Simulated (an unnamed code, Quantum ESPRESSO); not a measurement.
# STM maps of 2H-WSeTe, 1 layer, part 4 of 4

Aim: filled- and empty-state images of 2H-WSeTe, 1 layer in the Tersoff-Hamann picture.

Quantum ESPRESSO 7.5; plane-wave DFT, LDA, GBRV ultrasoft pseudopotentials; geometry and cross-check by the unnamed code with PAW datasets.

So far. Step 2 (Geometry from the unnamed code): The relaxation lowers the energy by 140 meV an atom. Step 4 (Potential by pp.x): The vacuum slopes by 50 meV/Å, alike on both sides: the field of the images of an uncorrected polar slab, so these levels are no clean work functions.

## (10) The same in the unnamed code

A second code with its own PAW datasets, on the same atoms.

Level of this step: plane-wave DFT, PBE, unnamed-code PAW (unnamed code).

Contents of input.yaml:

```yaml
crystal:
  lattice:
    - [3.435, 0.0, 0.0]
    - [-1.7175, 2.974797262, 0.0]
    - [0.0, 0.0, 19.8575467561]
  atoms:
    - { symbol: Te, position: [0.3333333333, 0.6666666667, 0.4120178544] }
    - { symbol: W, position: [0.0, 0.0, 0.5063307154] }
    - { symbol: Se, position: [0.3333333333, 0.6666666667, 0.5881557488] }
kpoints:
  mp_grid: { grid: [24, 24, 1] }
hamiltonian:
  xc: pbe
scf:
  occupations: { method: fermi_dirac, width: 0.05 }
  convergence: { dr2_threshold: 1.0e-08 }
output:
  band_densities:
    - { e_range: [-1.0, 0.0] }
    - { e_range: [0.0, 1.0] }
    - { e_range: [-0.3, 0.0] }
    - { e_range: [0.0, 2.2] }
  write_potential: true
  write_density: true
  volumetric_format: npy
```

Launch:

```bash
> dft run input.yaml --threads 4 --pin off --max-ram 8192MiB --backend cpu --events-out ev --progress --plain --runs-dir out
```

Numbers of over 12 decimals in the logs are rounded to 6 here.

Log:

```text
[...]
Crystal: 3 atoms, lattice volume = 202.913 Å³
Basis set: ecut = 420 eV, 3931 PW (Γ)
Bands: 28, of which v1, the nominal top of the filled ones, is band 23 counted from 1 (22 counted from 0)
Symmetry: 6 space group operations
[...]
k-points: 61 of 576 (time reversal used)
[...]
SCF iter   1: F=—  HF=-22834.705752 eV  |F-HF|=—  |Δ(HF+E_count)|=         —  Δρ=2.88e-3  dr2=4.91e-2  ethr=1.77e-3  ⟨swp⟩=9.3  Hψ=8748  notcnv=0
[...]
SCF iter   9: F=-22834.707428 eV  HF=-22834.707428 eV  |F-HF|=7.31e-10  |Δ(HF+E_count)|=   2.76e-8  Δρ=7.19e-7  dr2=1.52e-9  ethr=2.17e-11  ⟨swp⟩=5.9  Hψ=5251  notcnv=0
SCF 1 converged in 9 iterations: F = -22834.707428 eV  dr2 = 1.52e-9
[...]
NSCF: frozen V_eff on 61 k-points
WARN: The output density's exchange-correlation potential varies sharply where the density is thin. Do not read a vacuum level from v_tot or v_xc, or from such a field of the output density. On a cell that repeats whose density bears no net charge and no dipole along the vacuum's axis use v_es (v_loc + v_h of the components); under efield.dipole_correction with no amplitude use v_es + v_field, which holds any externa [...]
SCF converged after 9 iterations
Free energy (F): -22834.707428 eV
[...]
Internal energy: -22834.707428 eV  (E = F + TS)
E sigma→0 (E₀):  -22834.707428 eV
Entropy (-TS):   -0.000000 eV (-0.000 meV/atom)
Fermi energy:    1.658913 eV
[...]
--- Band table (eV; the first three rows and the last of 61) ---
  k-point 0: bands = [... 19 lower, -1.2116, 0.1288, 0.1288, 0.7784, 3.8024, 3.8024, 4.5658, 4.5658, ... 1 higher]
  k-point 1: bands = [... 19 lower, -1.1459, 0.0957, 0.0964, 0.7793, 3.7196, 3.8204, 4.3776, 4.5384, ... 1 higher]
  k-point 2: bands = [... 19 lower, -1.1556, 0.0073, 0.0083, 0.7680, 3.5382, 3.8471, 4.0021, 4.4854, ... 1 higher]
  k-point 60: bands = [... 19 lower, -2.4262, -2.2249, -1.0485, 0.9797, 2.3368, 3.3994, 4.1681, 5.6299, ... 1 higher]
--- Band densities, each state counted as filled ---
  window                                       electrons  max residual (eV)  cut levels
  e_range: [-1, 0]                              0.510417             9.2e-6           0
  e_range: [0, 1]                               0.590278             3.3e-4           0
  e_range: [-0.3, 0]                            0.000000                  -           0
  e_range: [0, 2.2]                             5.000000             3.1e-6           0
```

The job ended after 14 s (4 threads of Arm Neoverse V2, shared host; peak memory 0.72 GiB).

Numbers from this step:

* free energy: -22834.7074 eV
* Fermi energy: 1.659 eV
* corrugation, -1 to 0 eV, current set at 2.5 Å: 0.4704 Å
* corrugation, -1 to 0 eV, current set at 3.5 Å: 0.1421 Å
* decay constant κ of the states from -1 to 0 eV (the density falls as exp(−2κz)): 1.155 Å⁻¹
* apparent barrier height (κ/0.512)², -1 to 0 eV: 5.079 eV
* corrugation, 0 to 1 eV, current set at 2.5 Å: 0.2829 Å
* corrugation, 0 to 1 eV, current set at 3.5 Å: 0.09583 Å
* decay constant κ of the states from 0 to 1 eV (the density falls as exp(−2κz)): 1.103 Å⁻¹
* apparent barrier height (κ/0.512)², 0 to 1 eV: 4.636 eV
* corrugation, 0 to 2.2 eV, current set at 2.5 Å: 0.1691 Å
* corrugation, 0 to 2.2 eV, current set at 3.5 Å: 0.04565 Å
* decay constant κ of the states from 0 to 2.2 eV (the density falls as exp(−2κz)): 0.9237 Å⁻¹
* apparent barrier height (κ/0.512)², 0 to 2.2 eV: 3.250 eV

Tip height over the top atom over a1 and a2. Window -1 to 0 eV about the Fermi level; constant current, set by the mean density at 2.5 Å.

Ten even steps from '0' (2.22 Å) to '9' (2.69 Å):
```
001234566777777665432100
012345667788877665432100
123456778888887765432111
234567788999887765432111
345678899999988765432222
456778999999987765432223
566789999999987665433334
567889999999887654433344
677899999999877654333345
678899999998876544333445
678899999988766543333456
678889998887665443334456
677888888776654433334456
677778777766544333334456
666777766655443333334455
566666665544433333334445
555555554443333333333444
444444444333333333333344
333333333333333333333333
222222233333444443333322
111112233344444444333221
000112234445555544432211
000112344556666554432110
000123455666666655432100
```
Columns: a1 from 0 to 0.958; rows upwards: a2 from 0 to 0.958.

Tip height over the top atom over a1 and a2. Window -1 to 0 eV about the Fermi level; constant current, set by the mean density at 3.5 Å.

Ten even steps from '0' (3.43 Å) to '9' (3.58 Å):
```
000123445666666544321000
001234556777776554321000
012345667788776654321000
123456778888877654321101
234567889999887654321111
345678899999887654321112
345678999999876543322223
456789999999876543322233
567789999998776543222234
567889999988765433222334
567889999887654433223344
567788888776554332223345
567778877765543322223345
566677766654433222223344
555666655544332222223344
445555544433322222223334
344444433333222222223333
333333333222222222222233
222222222222222222222222
111111122223333333222211
000011122233333333222111
000001123334444433321100
000011233444554443321100
000012334555555543321000
```
Columns: a1 from 0 to 0.958; rows upwards: a2 from 0 to 0.958.

## (11) Self-consistent run, with ecutwfc = 32, ecutrho = 256 and diagonalization = paro

How much does a setting matter? One run is repeated with a change.

Level of this step: plane-wave DFT, LDA, GBRV ultrasoft pseudopotentials (Quantum ESPRESSO 7.5).

Contents of scf.w0.in:

```
&control
  prefix = 'scf.w0'
  outdir = './out'
  pseudo_dir = './pseudo'
  calculation = 'scf'
  tprnfor = .true.
/
&system
  ibrav = 0
  nat = 3
  ntyp = 3
  ecutwfc = 32
  ecutrho = 256
  occupations = 'smearing'
  smearing = 'gaussian'
  degauss = 0.01
/
&electrons
  conv_thr = 1e-07
  mixing_beta = 0.4
  electron_maxstep = 120
  mixing_mode = 'local-TF'
  diagonalization = 'paro'
/
ATOMIC_SPECIES
  Te  127.6000  te_lda_v1.uspp.F.UPF
  W   183.8400  w_lda_v1.2.uspp.F.UPF
  Se  78.9710  se_lda_v1.uspp.F.UPF
CELL_PARAMETERS angstrom
  3.43500000000026 0.00000000000000 0.00000000000000
  -1.71750000000013 2.97479726199977 0.00000000000000
  0.00000000000000 0.00000000000000 19.85754675610000
ATOMIC_POSITIONS crystal
  Te  0.333333333333 0.666666666667 0.412017854351
  W   0.000000000000 -0.000000000000 0.506330715387
  Se  0.333333333333 0.666666666667 0.588155748762
K_POINTS automatic
  12 12 1 0 0 0
```

Launch:

```bash
> OMP_NUM_THREADS=1 mpirun -n 4 pw.x -nk 4 -in scf.w0.in > scf.w0.out
```

Log:

```text
[banner, memory and clock lines left out]
Program PWSCF v.7.5 starts
[citation notice left out]

[...]
Message from routine setup:
[...]
bravais-lattice index     =            0
     lattice parameter (alat)  =       6.4912  a.u.
     unit-cell volume          =    1369.3243 (a.u.)^3
     number of atoms/cell      =            3
     number of atomic types    =            3
     number of electrons       =        26.00
     number of Kohn-Sham states=           17
     kinetic-energy cutoff     =      32.0000  Ry
     charge density cutoff     =     256.0000  Ry
     scf convergence threshold =      1.0E-07
     mixing beta               =       0.4000
     number of iterations used =            8  local-TF  mixing
     Exchange-correlation= SLA  PZ   NOGX NOGC
                           (   1   1   0   0   0   0   0)

[...]
PseudoPot. # 1 for Te read from file:
     ./pseudo/te_lda_v1.uspp.F.UPF
     Pseudo is Ultrasoft + core correction, Zval =  6.0
     Generated by new atomic code, or converted to UPF format
     Using radial grid of  891 points,  5 beta functions with:
                l(1) =   0
                l(2) =   0
                l(3) =   1
                l(4) =   1
                l(5) =   2
     Q(r) pseudized with  6 coefficients,  rinner =    1.800   1.800   1.800
                                                       1.800   1.800

     PseudoPot. # 2 for W  read from file:
     ./pseudo/w_lda_v1.2.uspp.F.UPF
     Pseudo is Ultrasoft + core correction, Zval = 14.0
     Generated by new atomic code, or converted to UPF format
     Using radial grid of  923 points,  8 beta functions with:
                l(1) =   0
                l(2) =   0
                l(3) =   0
                l(4) =   1
                l(5) =   1
                l(6) =   2
                l(7) =   2
                l(8) =   3
     Q(r) pseudized with  6 coefficients,  rinner =    1.350   1.350   1.350
                                                       1.350   1.350   1.350
                                                       1.350

     PseudoPot. # 3 for Se read from file:
     ./pseudo/se_lda_v1.uspp.F.UPF
     Pseudo is Ultrasoft + core correction, Zval =  6.0
     Generated by new atomic code, or converted to UPF format
     Using radial grid of  877 points,  6 beta functions with:
                l(1) =   0
                l(2) =   0
                l(3) =   1
                l(4) =   1
                l(5) =   2
                l(6) =   2
     Q(r) pseudized with  8 coefficients,  rinner =    1.300   1.300   1.300
                                                       1.300   1.300

     atomic species   valence    mass     pseudopotential
     Te                6.00   127.60000     Te( 1.00)
     W                14.00   183.84000     W ( 1.00)
     Se                6.00    78.97100     Se( 1.00)

      6 Sym. Ops. (no inversion) found

[...]
number of k points=    19  Gaussian smearing, width (Ry)=  0.0100
[...]
Dense  grid:    94943 G-vectors     FFT dimensions: (  36,  36, 192)

     Smooth grid:    33489 G-vectors     FFT dimensions: (  24,  24, 135)

     Initial potential from superposition of free atoms

     starting charge      25.8995, renormalised to      26.0000

     negative rho (up, down):  6.067E-02 0.000E+00
     Starting wfcs are   21 randomized atomic wfcs

     Self-consistent Calculation

     iteration #  1     ecut=    32.00 Ry     beta= 0.40
     ParO style diagonalization
     ethr =  1.00E-02,  avg # of iterations =  5.0

     Threshold (ethr) on eigenvalues was too large:
     Diagonalizing with lowered threshold

     ParO style diagonalization
     ethr =  5.47E-04,  avg # of iterations =  2.2

     negative rho (up, down):  6.006E-02 0.000E+00

     total energy              =    -229.01834426 Ry
     estimated scf accuracy    <       0.14382357 Ry

     iteration #  2     ecut=    32.00 Ry     beta= 0.40
     ParO style diagonalization
[...]
negative rho (up, down):  5.964E-02 0.000E+00

[...]
total energy              =    -228.99205974 Ry
     estimated scf accuracy    <       0.08276881 Ry

     iteration #  3     ecut=    32.00 Ry     beta= 0.40
     ParO style diagonalization
[...]
negative rho (up, down):  6.096E-02 0.000E+00

[...]
total energy              =    -229.00156048 Ry
     estimated scf accuracy    <       0.00405988 Ry

     iteration #  4     ecut=    32.00 Ry     beta= 0.40
     ParO style diagonalization
[...]
negative rho (up, down):  6.125E-02 0.000E+00

[...]
total energy              =    -229.00112579 Ry
     estimated scf accuracy    <       0.00379917 Ry

     iteration #  5     ecut=    32.00 Ry     beta= 0.40
     ParO style diagonalization
[...]
negative rho (up, down):  6.043E-02 0.000E+00

[...]
total energy              =    -229.00122542 Ry
     estimated scf accuracy    <       0.00094900 Ry

     iteration #  6     ecut=    32.00 Ry     beta= 0.40
     ParO style diagonalization
[...]
negative rho (up, down):  5.992E-02 0.000E+00

[...]
total energy              =    -229.00104266 Ry
     estimated scf accuracy    <       0.00056015 Ry

[...]
iteration # 10     ecut=    32.00 Ry     beta= 0.40
     ParO style diagonalization
[...]
negative rho (up, down):  6.086E-02 0.000E+00

[...]
total energy              =    -229.00118972 Ry
     estimated scf accuracy    <       0.00000529 Ry

     iteration # 11     ecut=    32.00 Ry     beta= 0.40
     ParO style diagonalization
[...]
negative rho (up, down):  6.072E-02 0.000E+00

[...]
total energy              =    -229.00119022 Ry
     estimated scf accuracy    <       0.00000152 Ry

     iteration # 12     ecut=    32.00 Ry     beta= 0.40
     ParO style diagonalization
[...]
negative rho (up, down):  6.071E-02 0.000E+00

[...]
total energy              =    -229.00119033 Ry
     estimated scf accuracy    <       0.00000029 Ry

     iteration # 13     ecut=    32.00 Ry     beta= 0.40
     ParO style diagonalization
[...]
negative rho (up, down):  6.065E-02 0.000E+00

[...]
End of self-consistent calculation

          k = 0.0000 0.0000 0.0000 (  4177 PWs)   bands (ev):

   -74.0041 -38.2056 -38.1152 -38.1152 -14.0504 -12.6030  -5.8308  -2.2359
    -2.2200  -2.2200  -0.8892  -0.8892  -0.2233   2.7975   2.7975   3.4978
     3.4978

          k = 0.0000 0.0962 0.0000 (  4168 PWs)   bands (ev):

   -74.0038 -38.2038 -38.1248 -38.1174 -13.9642 -12.5311  -5.7088  -2.6180
    -2.1790  -2.1624  -1.0134  -1.0117  -0.2305   2.5123   2.8414   2.9301
     3.4216

[...]
the Fermi energy is     0.5336 ev

!    total energy              =    -229.00119032 Ry
     estimated scf accuracy    <       0.00000008 Ry
     smearing contrib. (-TS)   =      -0.00000000 Ry
     internal energy E=F+TS    =    -229.00119032 Ry

     The total energy is F=E-TS. E is the sum of the following terms:
     one-electron contribution =    -906.31140169 Ry
     hartree contribution      =     453.52859956 Ry
     xc contribution           =     -84.76736335 Ry
     ewald contribution        =     308.54897516 Ry

     convergence has been achieved in  13 iterations

     negative rho (up, down):  6.065E-02 0.000E+00

     Forces acting on atoms (cartesian axes, Ry/au):

     atom    1 type  1   force =     0.00000000    0.00000000    0.01884755
     atom    2 type  2   force =     0.00000000    0.00000000    0.00627982
     atom    3 type  3   force =     0.00000000    0.00000000   -0.02512737

     Total force =     0.032032     Total SCF correction =     0.000807

[...]
```

The changed values were drawn from a wide range, not chosen for quality; the comparison shows what they did here together.

Beside the run it was changed from:

| quantity | this run | unchanged run | difference |
| --- | --- | --- | --- |
| free energy (eV) | -3115.720 | -3115.838 | 0.12 |
| SCF iterations | 13 | 14 |  |

The free energy moves by +39 meV an atom.

## (12) Summary of results

- corrugation, -1 to 0 eV, current set at 2.5 Å: 0.37 Å
- corrugation, -1 to 0 eV, current set at 3.5 Å: 0.20 Å
- corrugation, 0 to 1 eV, current set at 2.5 Å: 0.25 Å
- corrugation, 0 to 1 eV, current set at 3.5 Å: 0.22 Å
- corrugation, 0 to 2.2 eV, current set at 2.5 Å: 0.16 Å
- corrugation, 0 to 2.2 eV, current set at 3.5 Å: 0.09 Å

In words: The largest range of heights, 0.37 Å, belongs to the window -1 to 0 eV. For filled states (-1 to 0 eV) the brightest point lies 0.0 Å, in the plane, from a top Se atom, and the map's contrast (largest over least) is 2.2. For empty states (0 to 1 eV) the brightest point lies 0.0 Å, in the plane, from a top Se atom, and the map's contrast (largest over least) is 1.7. Corrugations from the two codes differ by at most 0.12 Å; the cause was not traced. The unnamed code ran under PBE. The images are Tersoff-Hamann maps for an s-wave tip at heights below those of a real microscope, with no tip-induced band bending. Spin-orbit coupling is left out; depending on the atoms that carry the levels of interest, it can split and shift them by tenths of an eV to an eV or more.

[Logs are printed without paths, hosts, clocks, repeated set-up lines and the standing remarks that a program may print on its own settings, such as how far it seeks lower states.]

[Hosts, paths, dates, database ids (printed as entryN), source tags and the programs' standing remarks are cut or masked in the printed files.]

[Maps of the electrostatic potential energy from the unnamed code leave out the sawtooth potential of an applied field or a dipole correction, so their vacuum need not be flat; planar profiles and work functions include it.]
